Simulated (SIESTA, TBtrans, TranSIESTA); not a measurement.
# Ag chain with one bond drawn out by 0.3 Å: electron transport, first of a series

Aim: the trend of the conductance over a series that starts from Ag chain with one bond drawn out by 0.3 Å. The current runs along the third cell vector; the first and last atoms are layers of the leads.

Method: PBEsol, numerical atomic orbitals (DZP), PseudoDojo norm-conserving files converted to PSML; Green functions with half-infinite leads, in the first sound run; inputs show where later runs differ, in SIESTA 5.4.2, TranSIESTA 5.4.2 and TBtrans 5.4.2.

## 1. Starting point

The cell holds 10 atoms: 10 Ag. Its edges and angles: a = 9.000 Å, b = 9.000 Å, c = 26.900 Å, α = 90.0°, β = 90.0°, γ = 90.0°. Regions: left electrode layer, 3 atoms (3 Ag); scattering region, 4 atoms (4 Ag); right electrode layer, 3 atoms (3 Ag). Vacuum lies along a and b. The structure's axis is c.

As a file:

```cif
data_structure
_symmetry_space_group_name_H-M 'P 1'
_symmetry_Int_Tables_number 1
_cell_length_a 9.0000
_cell_length_b 9.0000
_cell_length_c 26.9000
_cell_angle_alpha 90.000
_cell_angle_beta 90.000
_cell_angle_gamma 90.000
_cell_volume 2178.90
loop_
_atom_site_label
_atom_site_type_symbol
_atom_site_fract_x
_atom_site_fract_y
_atom_site_fract_z
_atom_site_occupancy
Ag1 Ag 0.50000 0.50000 0.04944 1
Ag2 Ag 0.50000 0.50000 0.14833 1
Ag3 Ag 0.50000 0.50000 0.24721 1
Ag4 Ag 0.50000 0.50000 0.34610 1
Ag5 Ag 0.50000 0.50000 0.44498 1
Ag6 Ag 0.50000 0.50000 0.55502 1
Ag7 Ag 0.50000 0.50000 0.65390 1
Ag8 Ag 0.50000 0.50000 0.75279 1
Ag9 Ag 0.50000 0.50000 0.85167 1
Ag10 Ag 0.50000 0.50000 0.95056 1
```

## 2. Bulk run of the lead

The half-infinite leads enter through self-energies, which come from the Hamiltonian of one bulk principal layer. This run also gives the lead's Fermi level, to which the junction is matched.

Input file ELEC.fdf:

```
SystemLabel ELEC
NumberOfAtoms 3
NumberOfSpecies 1
%block ChemicalSpeciesLabel
  1 47 Ag
%endblock ChemicalSpeciesLabel
LatticeConstant 1.0 Ang
%block LatticeVectors
  9.000000 0.000000 0.000000
  0.000000 9.000000 0.000000
  0.000000 0.000000 7.980000
%endblock LatticeVectors
AtomicCoordinatesFormat Ang
%block AtomicCoordinatesAndAtomicSpecies
  4.500000 4.500000 1.330000 1
  4.500000 4.500000 3.990000 1
  4.500000 4.500000 6.650000 1
%endblock AtomicCoordinatesAndAtomicSpecies
XC.Functional GGA
XC.Authors PBEsol
PAO.BasisSize DZP
PAO.EnergyShift 0.01 Ry
PAO.SplitNorm 0.15
Mesh.Cutoff 300 Ry
ElectronicTemperature 300 K
Spin non-polarized
MaxSCFIterations 200
SCF.MustConverge true
SCF.DM.Tolerance 0.0001
SCF.H.Tolerance 0.001 eV
SCF.Mixer.Method Pulay
SCF.Mixer.Weight 0.1
SCF.Mixer.History 10
WriteMullikenPop 1
%block kgrid.MonkhorstPack
  1 0 0 0.0
  0 1 0 0.0
  0 0 38 0.0
%endblock kgrid.MonkhorstPack
Diag.ParallelOverK true
TS.HS.Save true
TS.DE.Save true
```

On the command line:

```bash
OMP_NUM_THREADS=1 mpirun -n 4 siesta ELEC.fdf > s0.lead.out
```

Output:

```text
[set-up: chosen lines alone; mixer, timer, moment and ruler lines and repeats of a warning are left out throughout]
                           *  WELCOME TO SIESTA  *
reinit: Reading from file ELEC.fdf
reinit: System Label: ELEC
Semicore shell(s) with  8 electrons included in the valence for Ag
%block PAO.Basis                 # Define Basis set
# WARNING: This information might be incomplete!
Ag                    5                    # Species label, number of l-shells
 n=4   0   1                         # n, l, Nzeta
   2.481
   1.000
 n=5   0   2                         # n, l, Nzeta
   6.830      5.002
   1.000      1.000
 n=4   1   1                         # n, l, Nzeta
   2.799
   1.000
 n=5   1   1                         # n, l, Nzeta
   6.830
   1.000
 n=4   2   2                         # n, l, Nzeta
   4.369      2.861
   1.000      1.000
%endblock PAO.Basis
siesta: System type = chain
initatomlists: Number of atoms, orbitals, and projectors:      3    57    54
redata: Spin configuration                          = none
redata: Mesh Cutoff                                 =   300.0000 Ry
redata: Max. number of SCF Iter                     =      200
Total number of electrons:    57.000000
siesta: k-grid: Number of k-points = 20
Attempting to read DM from file... Failed...
InitMesh: MESH = 96 x 96 x 90 = 829440
InitMesh: Mesh cutoff (required, used) =   300.000   314.456 Ry
[...]
iscf     Eharris(eV)        E_KS(eV)     FreeEng(eV)     dDmax    Ef(eV) dHmax(eV)
   scf:    1   -12593.266341   -12619.487357   -12619.507991  1.522172 -2.165282 16.123970
   scf:    2   -12637.352322   -12629.573998   -12629.585729  0.745460 -3.251182  8.872646
   scf:    3   -12635.005618   -12632.725336   -12632.728010  0.322718 -3.798019  3.498393
   scf:    4   -12633.493068   -12633.238449   -12633.241013  0.163616 -4.125556  0.306703
   scf:    5   -12633.243353   -12633.241512   -12633.244077  0.013913 -4.188731  0.049570
   scf:    6   -12633.241601   -12633.241559   -12633.244129  0.001903 -4.216260  0.039647
   scf:    7   -12633.241656   -12633.241618   -12633.244187  0.001621 -4.223038  0.007843
   scf:    8   -12633.241622   -12633.241621   -12633.244190  0.000472 -4.223758  0.001630
mix: Pulay -- inversion failed, > SVD [rank/size] 5 / 7
   scf:    9   -12633.241621   -12633.241621   -12633.244190  0.000013 -4.223725  0.001368
   scf:   10   -12633.241621   -12633.241621   -12633.244190  0.000008 -4.223701  0.001207
   scf:   11   -12633.241621   -12633.241621   -12633.244190  0.000007 -4.223681  0.001065
   scf:   12   -12633.241621   -12633.241621   -12633.244190  0.000003 -4.223674  0.001003
   scf:   13   -12633.241621   -12633.241621   -12633.244190  0.000046 -4.223520  0.000046
SCF Convergence by DM+H criterion
max |DM_out - DM_in|         :     0.0000464372
max |H_out - H_in|      (eV) :     0.0000456553
SCF cycle converged after 13 iterations
[...]
siesta: E_KS(eV) =           -12633.2416
[...]
Max    0.000000    constrained
[...]
siesta: Final energy (eV):
siesta:  Band Struct. =   -1812.469258
siesta:       Kinetic =    4354.862969
siesta:       Hartree =    9391.913789
siesta:         Edftu =       0.000000
siesta:       Eso     =       0.000000
siesta:    Ext. field =       0.000000
siesta:         Exch. =   -1767.503682
siesta:         Corr. =    -110.170403
siesta:     Bulk bias =       0.000000
siesta:   Exch.-corr. =   -1877.674085
siesta:  Ion-electron =  -23373.083529
siesta:       Ion-ion =   -1129.260765
siesta:       Ekinion =       0.000000
siesta: D3 dispersion =       0.000000
siesta:         Total =  -12633.241621
siesta:         Fermi =      -4.223520
[...]
WARNING: BASIS_ENTHALPY and BASIS_HARRIS_ENTHALPY files are deprecated. They will be removed in future releases.
[...]
Mulliken Atomic Populations:
Atom #   charge [q] valence [e]  Species
     1     0.000000   19.000000  Ag
     2     0.000000   19.000000  Ag
     3    -0.000000   19.000000  Ag
--------------------
 Total     0.000000
[...]
Job completed
Job completed
```

The job ended after 3.8 s (4 MPI ranks of Arm Neoverse V1, shared host; peak memory 0.7 GiB).

Numbers from this step:

```
free energy                                    : -12633.2442 eV
Fermi energy                                   : -4.224 eV
orbitals                                       : 57
largest coupling past the next principal layer : 0 eV
```

SIESTA lists orbital radii in bohr. The longest on the lead's atoms, 6.83 bohr, is 3.61 Å, so two such orbitals overlap up to 7.23 Å; the nearest atoms of layers two apart are 10.64 Å apart. The projectors of the pseudopotentials let the Hamiltonian reach a little farther than the overlap.

A principal layer may touch only the next one. The stored Hamiltonian has no element past the next layer.

## 3. Self-consistent junction, 0 V, case stretch 0.3 Å

This step: PBEsol, numerical atomic orbitals (DZP), PseudoDojo norm-conserving files converted to PSML; open system by non-equilibrium Green functions (TranSIESTA 5.4.2).

The scattering region is made self-consistent with the leads attached; the density comes from a contour in the complex plane, and the charge is free to flow in or out.

Input file DEV.fdf:

```
SystemLabel DEV
NumberOfAtoms 10
NumberOfSpecies 1
%block ChemicalSpeciesLabel
  1 47 Ag
%endblock ChemicalSpeciesLabel
LatticeConstant 1.0 Ang
%block LatticeVectors
  9.000000 0.000000 0.000000
  0.000000 9.000000 0.000000
  0.000000 0.000000 26.900000
%endblock LatticeVectors
AtomicCoordinatesFormat Ang
%block AtomicCoordinatesAndAtomicSpecies
  4.500000 4.500000 1.330000 1
  4.500000 4.500000 3.990000 1
  4.500000 4.500000 6.650000 1
  4.500000 4.500000 9.310000 1
  4.500000 4.500000 11.970000 1
  4.500000 4.500000 14.930000 1
  4.500000 4.500000 17.590000 1
  4.500000 4.500000 20.250000 1
  4.500000 4.500000 22.910000 1
  4.500000 4.500000 25.570000 1
%endblock AtomicCoordinatesAndAtomicSpecies
XC.Functional GGA
XC.Authors PBEsol
PAO.BasisSize DZP
PAO.EnergyShift 0.01 Ry
PAO.SplitNorm 0.15
Mesh.Cutoff 300 Ry
ElectronicTemperature 300 K
Spin non-polarized
MaxSCFIterations 200
SCF.MustConverge true
SCF.DM.Tolerance 0.002
SCF.H.Tolerance 0.03 eV
TS.SCF.DM.Tolerance 0.0001
TS.SCF.H.Tolerance 2.205e-04 Ry
SCF.Mixer.Method Pulay
SCF.Mixer.Weight 0.1
SCF.Mixer.History 10
WriteMullikenPop 1
%block kgrid.MonkhorstPack
  1 0 0 0.0
  0 1 0 0.0
  0 0 6 0.0
%endblock kgrid.MonkhorstPack
%block TS.Elecs
  Left
  Right
%endblock TS.Elecs
%block TS.Elec.Left
  HS ELEC.TSHS
  DM-init bulk
  chemical-potential Left
  semi-inf-direction -A3
  electrode-position 1
  bulk true
  Eta 0.0001 eV
  Out-of-core true
  tbt.Out-of-core false
%endblock TS.Elec.Left
%block TS.Elec.Right
  HS ELEC.TSHS
  DM-init bulk
  chemical-potential Right
  semi-inf-direction +A3
  electrode-position end -1
  bulk true
  Eta 0.0001 eV
  Out-of-core true
  tbt.Out-of-core false
%endblock TS.Elec.Right
%block TS.ChemPots
  Left
  Right
%endblock TS.ChemPots
%block TS.ChemPot.Left
  mu V/2
  contour.eq
    begin
      C-Left
      T-Left
    end
%endblock TS.ChemPot.Left
%block TS.Contour.C-Left
  part circle
  from -110.0 eV + V/2 to -10 kT + V/2
  points 40
  method g-legendre
%endblock TS.Contour.C-Left
%block TS.Contour.T-Left
  part tail
  from prev to inf
  points 10
  method g-fermi
%endblock TS.Contour.T-Left
%block TS.ChemPot.Right
  mu -V/2
  contour.eq
    begin
      C-Right
      T-Right
    end
%endblock TS.ChemPot.Right
%block TS.Contour.C-Right
  part circle
  from -110.0 eV - V/2 to -10 kT - V/2
  points 40
  method g-legendre
%endblock TS.Contour.C-Right
%block TS.Contour.T-Right
  part tail
  from prev to inf
  points 10
  method g-fermi
%endblock TS.Contour.T-Right
TS.Elecs.Neglect.Principal true
TS.Contours.Eq.Pole 2.5 eV
%block TS.Contours.nEq
  neq
%endblock TS.Contours.nEq
%block TS.Contour.nEq.neq
  part line
  from -|V|/2 - 5 kT to |V|/2 + 5 kT
  delta 0.02 eV
  method mid-rule
%endblock TS.Contour.nEq.neq
SaveElectrostaticPotential true
DM.UseSaveDM true
SolutionMethod transiesta
TS.Voltage 0 eV
TS.SCF.dQ.Converge false
TS.Contours.nEq.Eta 0.005 eV
```

On the command line:

```bash
OMP_NUM_THREADS=1 mpirun -n 4 siesta DEV.fdf > s0.scf0.out
```

Output:

```text
[set-up: chosen lines alone; mixer, timer, moment and ruler lines and repeats of a warning are left out throughout]
                           *  WELCOME TO SIESTA  *
reinit: Reading from file DEV.fdf
reinit: System Label: DEV
Semicore shell(s) with  8 electrons included in the valence for Ag
# WARNING: This information might be incomplete!
siesta: System type = chain
initatomlists: Number of atoms, orbitals, and projectors:     10   190   180
redata: Spin configuration                          = none
redata: Mesh Cutoff                                 =   300.0000 Ry
redata: Max. number of SCF Iter                     =      200
Total number of electrons:   190.000000
siesta: k-grid: Number of k-points = 4
ts: Voltage                                         =    0.0000 Volts
ts: Electronic temperature                          =  300.000000 K
ts: Solution method                                 =    BTD
ts:           >> Electrodes <<
ts: >> Left
ts:   Semi-infinite direction for electrode         = negative wrt. E3
ts:   Chemical shift                                =    0.000000 eV
ts:   Electronic temperature                        =  300.000000 K
ts:   Bulk H, S in electrode region                 =    T
ts: >> Right
ts:   Semi-infinite direction for electrode         = positive wrt. E3
ts:   Chemical shift                                =    0.000000 eV
ts:   Electronic temperature                        =  300.000000 K
ts:   Bulk H, S in electrode region                 =    T
ts:            >> Residual contour <<
ts:    Number of poles                              =   16
ts:          >> Equilibrium contour <<
 Left principal cell is perfect!
 Right principal cell is perfect!
Attempting to read DM, EDM from TSDE file... Failed...
Attempting to read DM from file... Failed...
transiesta: Initialization run using siesta
InitMesh: MESH = 96 x 96 x 288 = 2654208
InitMesh: Mesh cutoff (required, used) =   300.000   314.456 Ry
[...]
iscf     Eharris(eV)        E_KS(eV)     FreeEng(eV)     dDmax    Ef(eV) dHmax(eV)
   scf:    1   -41977.688641   -42064.515717   -42064.592628  1.522678 -2.188243 18.110542
   scf:    2   -42110.074263   -42094.526018   -42094.581477  0.982848 -2.987724 19.129412
   scf:    3   -42107.937419   -42102.417836   -42102.428404  0.244405 -3.417156  8.917354
   scf:    4   -42113.996723   -42109.215640   -42109.226711  0.300638 -3.970668  3.236765
   scf:    5   -42110.835572   -42110.109590   -42110.120829  0.073910 -4.117161  1.796274
   scf:    6   -42110.626618   -42110.463071   -42110.474455  0.079586 -4.248858  0.360638
   scf:    7   -42110.453030   -42110.463033   -42110.474384  0.016752 -4.234170  0.350270
   scf:    8   -42110.463642   -42110.466317   -42110.477771  0.016111 -4.302901  0.212163
   scf:    9   -42110.470166   -42110.469845   -42110.481289  0.009147 -4.306682  0.062039
   scf:   10   -42110.469550   -42110.469737   -42110.481173  0.001970 -4.310779  0.050625
   scf:   11   -42110.469943   -42110.469911   -42110.481335  0.002430 -4.313212  0.044158
   scf:   12   -42110.469929   -42110.469954   -42110.481380  0.001179 -4.316025  0.008541
SCF Convergence by DM+H criterion
max |DM_out - DM_in|         :     0.0011785527
max |H_out - H_in|      (eV) :     0.0085410336
SCF cycle converged after 12 iterations
[...]
*  WELCOME TO TRANSIESTA  *
[...]
transiesta: Initializing bulk DM in electrodes.
[...]
transiesta: Charge distribution, target =    190.00000
Total charge                  [Q]  :    189.98711
Device                        [D]  :     75.64600
Left                          [E1] :    56.63947
Left                 / device [C1] :     0.35082
Right                         [E2] :    56.63947
Right                / device [C2] :     0.35082
Other                         [O]  :      0.36053
Excess charge                [dQ]  : -1.28896E-02
ts-q:         D        E1        C1        E2        C2         dQ
ts-q:    75.636    56.639     0.354    56.639     0.354 -0.171E-01
[...]
iscf     Eharris(eV)        E_KS(eV)     FreeEng(eV)     dDmax    Ef(eV) dHmax(eV)
ts-scf:    1   -50464.292594   -50464.201315   -50464.201315  0.010504 -4.316025  0.078340
ts-q:    75.646    56.639     0.354    56.639     0.354 -0.613E-02
ts-scf:    2   -50464.309974   -50464.255175   -50464.255175  0.003453 -4.316025  0.018045
ts-q:    75.645    56.639     0.354    56.639     0.354 -0.756E-02
ts-scf:    3   -50464.230999   -50464.243163   -50464.243163  0.000347 -4.316025  0.015174
ts-q:    75.645    56.639     0.353    56.639     0.353 -0.830E-02
ts-scf:    4   -50464.220286   -50464.231768   -50464.231768  0.000731 -4.316025  0.010796
ts-q:    75.645    56.639     0.354    56.639     0.354 -0.779E-02
ts-scf:    5   -50464.241814   -50464.236768   -50464.236768  0.001074 -4.316025  0.003029
ts-q:    75.645    56.639     0.354    56.639     0.354 -0.772E-02
ts-scf:    6   -50464.245376   -50464.241069   -50464.241069  0.000406 -4.316025  0.000798
ts-q:    75.645    56.639     0.354    56.639     0.354 -0.754E-02
ts-scf:    7   -50464.242350   -50464.241701   -50464.241701  0.000102 -4.316025  0.001453
ts-q:    75.645    56.639     0.354    56.639     0.354 -0.820E-02
ts-scf:    8   -50464.234522   -50464.238146   -50464.238146  0.000167 -4.316025  0.002800
ts-q:    75.645    56.639     0.354    56.639     0.354 -0.772E-02
ts-scf:    9   -50464.243272   -50464.240684   -50464.240684  0.000122 -4.316025  0.000101
ts-q:    75.645    56.639     0.354    56.639     0.354 -0.770E-02
ts-scf:   10   -50464.240746   -50464.240714   -50464.240714  0.000006 -4.316025  0.000209
SCF Convergence by DM+H criterion
max |DM_out - DM_in|         :     0.0000061861
max |H_out - H_in|      (eV) :     0.0002091594
     Q(TS) - Q(dev)          :    -0.0077043960
SCF cycle converged after 10 iterations
[...]
siesta: E_KS(eV) =           -42110.5231
[...]
Max    0.268722    constrained
[...]
Max    0.268722    constrained
[...]
transiesta: Charge distribution, target =    190.00000
Total charge                  [Q]  :    189.99230
Device                        [D]  :     75.64501
Left                          [E1] :    56.63947
Left                 / device [C1] :     0.35391
Right                         [E2] :    56.63947
Right                / device [C2] :     0.35391
Other                         [O]  :      0.36053
Excess charge                [dQ]  : -7.70440E-03
[...]
siesta: Final energy (eV):
siesta:  Band Struct. =   -6055.855625
siesta:       Kinetic =   14517.947243
siesta:       Hartree =   31148.928895
siesta:         Edftu =       0.000000
siesta:       Eso     =       0.000000
siesta:    Ext. field =       0.000000
siesta:         Exch. =   -5891.612299
siesta:         Corr. =    -367.110378
siesta:     Bulk bias =       0.000000
siesta:   Exch.-corr. =   -6258.722677
siesta:  Ion-electron =  -77611.693102
siesta:       Ion-ion =   -3906.983458
siesta:       Ekinion =       0.000000
siesta: D3 dispersion =       0.000000
siesta:         Total =  -42110.523099
ts:         E-dN  =       0.000000
ts:     Band Stru =   -2421.275577
ts:       Kinetic =    5809.612815
ts:      Ion-elec =  -77257.076289
ts:         Total =  -50464.240714
siesta:         Fermi =      -4.316025
siesta: Atomic forces (eV/Ang):
siesta:      1    0.000000   -0.000000    0.010105
siesta:      2    0.000000    0.000000    0.001854
siesta:      3    0.000000   -0.000000   -0.010975
siesta:      4   -0.000000    0.000000    0.041097
siesta:      5    0.000000    0.000000    0.268722
siesta:      6   -0.000000   -0.000000   -0.268722
siesta:      7    0.000000   -0.000000   -0.041097
siesta:      8    0.000000    0.000000    0.010975
siesta:      9    0.000000    0.000000   -0.001854
siesta:     10   -0.000000   -0.000000   -0.010105
siesta: ----------------------------------------
siesta:    Tot    0.000000    0.000000   -0.000000
[...]
WARNING: BASIS_ENTHALPY and BASIS_HARRIS_ENTHALPY files are deprecated. They will be removed in future releases.
[...]
Mulliken Atomic Populations:
Atom #   charge [q] valence [e]  Species
     1     0.000000   19.000000  Ag
     2    -0.000031   19.000031  Ag
     3     0.003341   18.996659  Ag
     4    -0.016780   19.016780  Ag
     5     0.017322   18.982678  Ag
     6     0.017322   18.982678  Ag
     7    -0.016780   19.016780  Ag
     8     0.003341   18.996659  Ag
     9    -0.000031   19.000031  Ag
    10    -0.000000   19.000000  Ag
--------------------
 Total     0.007704
[...]
dhscf: Vacuum level (max, mean) =    0.049242    0.029573 eV
[...]
Job completed
Job completed
```

It took 17 s on 4 MPI ranks; peak memory 0.95 GiB.

Numbers from this step:

| Quantity | Value |
| --- | --- |
| orbitals | 190 |
| excess charge of the open region | -0.0077 e |

The open region is not held to a fixed charge; it ends 0.0077 electron under neutrality, which is small.

(Continued in part 2 of 5.)

[Logs are printed without paths, hosts, clocks, repeated set-up lines and the standing remarks that a program may print on its own settings, such as how far it seeks lower states.]

[Hosts, paths, dates, database ids (printed as entryN), source tags and the programs' standing remarks are cut or masked in the printed files.]

[The hand estimate by Mott's formula is printed only where it lies within 25 % of the full integral.]
